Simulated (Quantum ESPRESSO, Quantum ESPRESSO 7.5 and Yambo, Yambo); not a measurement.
# A GW chain in Yambo: BiSCl (2H monolayer (Janus))

Aim: the G0W0 gap of BiSCl (2H monolayer (Janus)) on PBE, step by step.

Program: Quantum ESPRESSO 7.5 and Yambo 5.3.0. Level of theory: PBE and many-body steps on it, plane waves. Results are calculated unless marked as measured.

Report form: the programs' logs are mostly left out.

### Step 1. Starting point

The cell holds 3 atoms: 1 Bi, 1 S and 1 Cl. Its edges and angles: a = 3.927 Å, b = 3.927 Å, c = 15.000 Å, α = 90.0°, β = 90.0°, γ = 120.0°. Vacuum lies along c.

The structure was relaxed with PBE. The runs that relaxed it are not among those shown. Spin-orbit coupling is left out unless a step names it.

### Step 2. Ground state

This step: Quantum ESPRESSO 7.5; DFT, PBE, plane waves, norm-conserving pseudopotentials.

The ground-state density comes first.

The input, pw.in:

```
&control
  calculation = 'scf'
  prefix = 'x'
  outdir = 'o'
  pseudo_dir = 'pseudo'
/
&system
  ibrav = 0
  nat = 3
  ntyp = 3
  ecutwfc = 76.0
  nbnd = 23
  force_symmorphic = .true.
/
&electrons
  conv_thr = 1e-10
  electron_maxstep = 80
  mixing_beta = 0.5
/
ATOMIC_SPECIES
  Bi 208.98 Bi.upf
  S 32.06 S.upf
  Cl 35.45 Cl.upf
CELL_PARAMETERS angstrom
  3.9265584558 0.0000000000 0.0000000000
  -1.9632792279 3.4004993721 0.0000000000
  0.0000000000 0.0000000000 15.0000000000
ATOMIC_POSITIONS crystal
  Bi 0.3333333333 0.6666666667 0.5082827954
  S 0.6666666667 0.3333333333 0.6117326686
  Cl 0.6666666667 0.3333333333 0.3799845359
K_POINTS automatic
  9 9 1 0 0 0
```

The run is started by

```console
$ OMP_NUM_THREADS=1 mpirun -n 4 pw.x -nk 4 -in pw.in > pw.out
```

The job ended after 23 s (4 MPI ranks of Arm Neoverse V2, shared host; peak memory 0.67 GiB).

Numbers from this step:

| Quantity | Value |
| --- | --- |
| total energy | -7068.5310 eV |
| gap | 2.302 eV |
| k of the valence top | 0.1111, 0.1111, 0 |
| k of the conduction bottom | 0, 0.4444, 0 |
| least direct gap | 2.727 eV |

The gap is indirect, with the least direct gap 0.43 eV higher.

### Step 3. Bands along the symmetry lines

Levels along a band path, at the cheap level, show where the edges lie and whether the meshes to come will hold them.

The input, pw.in:

```
&control
  calculation = 'bands'
  prefix = 'x'
  outdir = 'o'
  pseudo_dir = 'pseudo'
/
&system
  ibrav = 0
  nat = 3
  ntyp = 3
  ecutwfc = 76.0
  nbnd = 24
  force_symmorphic = .true.
/
&electrons
  conv_thr = 1e-9
  electron_maxstep = 80
  diago_full_acc = .true.
  diago_thr_init = 5e-6
/
ATOMIC_SPECIES
  Bi 208.98 Bi.upf
  S 32.06 S.upf
  Cl 35.45 Cl.upf
CELL_PARAMETERS angstrom
  3.9265584558 0.0000000000 0.0000000000
  -1.9632792279 3.4004993721 0.0000000000
  0.0000000000 0.0000000000 15.0000000000
ATOMIC_POSITIONS crystal
  Bi 0.3333333333 0.6666666667 0.5082827954
  S 0.6666666667 0.3333333333 0.6117326686
  Cl 0.6666666667 0.3333333333 0.3799845359
K_POINTS crystal
  25
  0.00000000 0.00000000 0.00000000 1
  0.06250000 0.00000000 0.00000000 1
  0.12500000 0.00000000 0.00000000 1
  0.18750000 0.00000000 0.00000000 1
  0.25000000 0.00000000 0.00000000 1
  0.31250000 0.00000000 0.00000000 1
  0.37500000 0.00000000 0.00000000 1
  0.43750000 0.00000000 0.00000000 1
  0.50000000 0.00000000 0.00000000 1
  0.47916667 0.04166667 0.00000000 1
  0.45833333 0.08333333 0.00000000 1
  0.43750000 0.12500000 0.00000000 1
  0.41666666 0.16666666 0.00000000 1
  0.39583333 0.20833333 0.00000000 1
  0.37500000 0.25000000 0.00000000 1
  0.35416666 0.29166666 0.00000000 1
  0.33333333 0.33333333 0.00000000 1
  0.29166666 0.29166666 0.00000000 1
  0.25000000 0.25000000 0.00000000 1
  0.20833333 0.20833333 0.00000000 1
  0.16666666 0.16666666 0.00000000 1
  0.12500000 0.12500000 0.00000000 1
  0.08333333 0.08333333 0.00000000 1
  0.04166667 0.04166667 0.00000000 1
  0.00000000 0.00000000 0.00000000 1
```

Run time: 14 s. Hardware: 4 MPI ranks; peak memory 0.49 GiB; 55 s of CPU time.

This step gave:

```yaml
gap: 2.286 eV
k_of_the_valence_top: 0.125, 0.125, 0
k_of_the_conduction_bottom: 0.5, 0, 0
least_direct_gap: 2.717 eV
```

The gap is 2.286 eV, −0.016 eV from the run before at this level.

Electronic bands along the path, in eV, zero at the top of the highest filled band:

| point | band 15 | band 16 | band 17 | band 18 | band 19 | band 20 | band 21 | band 22 |
| --- | --- | --- | --- | --- | --- | --- | --- | --- |
| Γ | -1.26 | -0.54 | -0.54 | -0.43 | 2.65 | 3.49 | 3.49 | 6.48 |
| halfway | -1.77 | -0.98 | -0.82 | -0.18 | 2.54 | 3.97 | 3.98 | 7.04 |
| M | -2.23 | -1.00 | -0.96 | -0.53 | 2.29 | 3.97 | 4.12 | 7.93 |
| halfway | -2.75 | -1.43 | -0.68 | -0.42 | 2.56 | 3.99 | 4.52 | 8.06 |
| K | -2.93 | -1.80 | -0.58 | -0.36 | 2.44 | 4.55 | 4.77 | 8.39 |
| halfway | -2.32 | -1.07 | -0.86 | -0.06 | 2.89 | 3.58 | 4.21 | 7.37 |
| Γ | -1.26 | -0.54 | -0.54 | -0.43 | 2.65 | 3.49 | 3.49 | 6.48 |

### Step 4. Empty states on the mesh, 9×9×1 mesh, 83 bands

The sums over transitions need many empty states on a uniform mesh; this step solves for them.

The input, pw.in:

```
&control
  calculation = 'nscf'
  prefix = 'x'
  outdir = 'o'
  pseudo_dir = 'pseudo'
/
&system
  ibrav = 0
  nat = 3
  ntyp = 3
  ecutwfc = 76.0
  nbnd = 83
  force_symmorphic = .true.
/
&electrons
  conv_thr = 1e-9
  electron_maxstep = 80
  diago_full_acc = .true.
  diago_thr_init = 5e-6
/
ATOMIC_SPECIES
  Bi 208.98 Bi.upf
  S 32.06 S.upf
  Cl 35.45 Cl.upf
CELL_PARAMETERS angstrom
  3.9265584558 0.0000000000 0.0000000000
  -1.9632792279 3.4004993721 0.0000000000
  0.0000000000 0.0000000000 15.0000000000
ATOMIC_POSITIONS crystal
  Bi 0.3333333333 0.6666666667 0.5082827954
  S 0.6666666667 0.3333333333 0.6117326686
  Cl 0.6666666667 0.3333333333 0.3799845359
K_POINTS automatic
  9 9 1 0 0 0
```

The job ended after 38 s (4 MPI ranks; peak memory 0.79 GiB).

This step gave:

```
gap                                                           : 2.302 eV
k of the valence top                                          : 0.1111, 0.1111, 0
k of the conduction bottom                                    : 0, 0.4444, 0
least direct gap                                              : 2.727 eV
k points computed                                             : 12
lowest point of the top converged band, above the valence top : 27.63 eV
```

On this mesh the gap is 2.302 eV.

### Step 5. Conversion and set-up

This step: Yambo 5.3.0; conversion and set-up on PBE, plane waves, norm-conserving pseudopotentials.

The states are converted to the many-body program's format and the q mesh is built.

The run is started by

```console
$ (cd o/x.save; p2y > p2y.log; mv SAVE ../..); yambo > setup.log
```

### Step 6. Screening and self-energy, 9×9×1 mesh, 83 bands, screening to 74.8 eV

G0W0 replaces the xc potential by the self-energy, built once from these orbitals. Only a window of levels is corrected, while the sums run over the empty bands that the input names.

This step: G0W0 on PBE, plane waves, norm-conserving pseudopotentials.

The input, gw1.in:

```
HF_and_locXC
gw0
dyson
ppa
em1d
rim_cut
rim_w
RandQpts= 3000000
RandGvec= 100 RL
CUTGeo= "slab z"
RandGvecW= 9 RL
EXXRLvcs= 76 Ry
VXCRLvcs= 304 Ry
Chimod= "HARTREE"
% BndsRnXp
 1 | 83 |
%
NGsBlkXp= 5.5 Ry
% LongDrXp
 1 | 1 | 0 |
%
% GbndRnge
 1 | 83 |
%
DysSolver= "n"
ExtendOut
PPAPntXp= 27.21138 eV
% QPkrange
 6 | 6 | 17 | 20 |
 5 | 5 | 17 | 20 |
 3 | 3 | 17 | 20 |
 1 | 1 | 17 | 20 |
%
```

The run is started by

```console
$ OMP_NUM_THREADS=1 mpirun -n 4 yambo -F gw1.in -J gw1 -C gw1 > gw1.log
```

This step gave:

```yaml
g0w0_gap_on_the_mesh: 3.593 eV
starting_gap_on_the_mesh: 2.302 eV
k_of_the_valence_top: 0.1111, 0.1111, 0
k_of_the_conduction_bottom: 0, 0.4444, 0
least_direct_g0w0_gap_on_the_computed_points: 4.106 eV
z_at_the_valence_top: 0.7671
z_at_the_conduction_bottom: 0.7974
```

The gap on the mesh goes from 2.30 eV to 3.59 eV, a correction of +1.29 eV.

Limits: finite bands, cutoff and mesh; no spin-orbit coupling. v1 is the top filled band, c1 the lowest empty one. Levels before and after the correction, in eV, zero at the valence-band top of each column:

|  | conduction bottom | valence top |
| --- | --- | --- |
| Kohn-Sham | 2.30 | 0.00 |
| G0W0 | 3.59 | 0.00 |

|  | level | energy (eV) |
| --- | --- | --- |
| Kohn-Sham | (0 0.444 0) v2 | -0.947 |
| Kohn-Sham | (0 0.444 0) v1 | -0.523 |
| Kohn-Sham | (0 0.444 0) c1 | 2.302 |
| Kohn-Sham | (0 0.444 0) c2 | 4.000 |
| Kohn-Sham | (0.111 0.111 0) v2 | -0.789 |
| Kohn-Sham | (0.111 0.111 0) v1 | 0.000 |
| Kohn-Sham | (0.111 0.111 0) c1 | 2.916 |
| Kohn-Sham | (0.111 0.111 0) c2 | 3.420 |
| G0W0 | (0 0.444 0) v2 | -1.184 |
| G0W0 | (0 0.444 0) v1 | -0.679 |
| G0W0 | (0 0.444 0) c1 | 3.593 |
| G0W0 | (0 0.444 0) c2 | 5.553 |
| G0W0 | (0.111 0.111 0) v2 | -0.957 |
| G0W0 | (0.111 0.111 0) v1 | 0.000 |
| G0W0 | (0.111 0.111 0) c1 | 4.328 |
| G0W0 | (0.111 0.111 0) c2 | 4.972 |

### Step 7. Where the time went

Times are wall times on the hardware named with each run, good to a factor of about two.

| step | time | memory (GiB) |
| --- | --- | --- |
| ground state | 23 s | 0.67 |
| bands along the symmetry lines | 14 s | 0.49 |
| empty states on the mesh | 38 s | 0.79 |

### Step 8. Outcome

```
PBE gap              : 2.29 eV, indirect
G0W0 gap on the mesh : 3.59 eV
GW settings          : 9×9×1 mesh, 83 bands, screening to 74.8 eV, Godby-Needs plasmon pole
known limits         : not at the basis limit; no spin-orbit coupling
```

G0W0 moves the gap on the mesh from 2.30 eV to 3.59 eV (+1.29 eV), with Z of 0.77 and 0.80 at the edges. The dearest step here is «screening and self-energy». Bands and cutoff are finite, so the gap is not at the basis limit. The miss can reach some tenths of an eV and take either sign; the mesh is an error of its own. Where an edge is built on 6p states of lead, bismuth or thallium, scalar-relativistic gaps usually stand too wide, by a few tenths to over one eV. The many-body steps are scalar-relativistic: spin-orbit coupling is not in them.

[Paths, hosts, dates, memory and timing lines, banners, echoed tables and standing remarks are left out of the program output.]

[Logs are printed without paths, hosts, clocks, repeated set-up lines and the standing remarks that a program may print on its own settings, such as how far it seeks lower states.]

[Runs of the session that timed out or met a known fault of the program may be left out.]

[Hosts, paths, dates, database ids (printed as entryN), source tags and the programs' standing remarks are cut or masked in the printed files.]
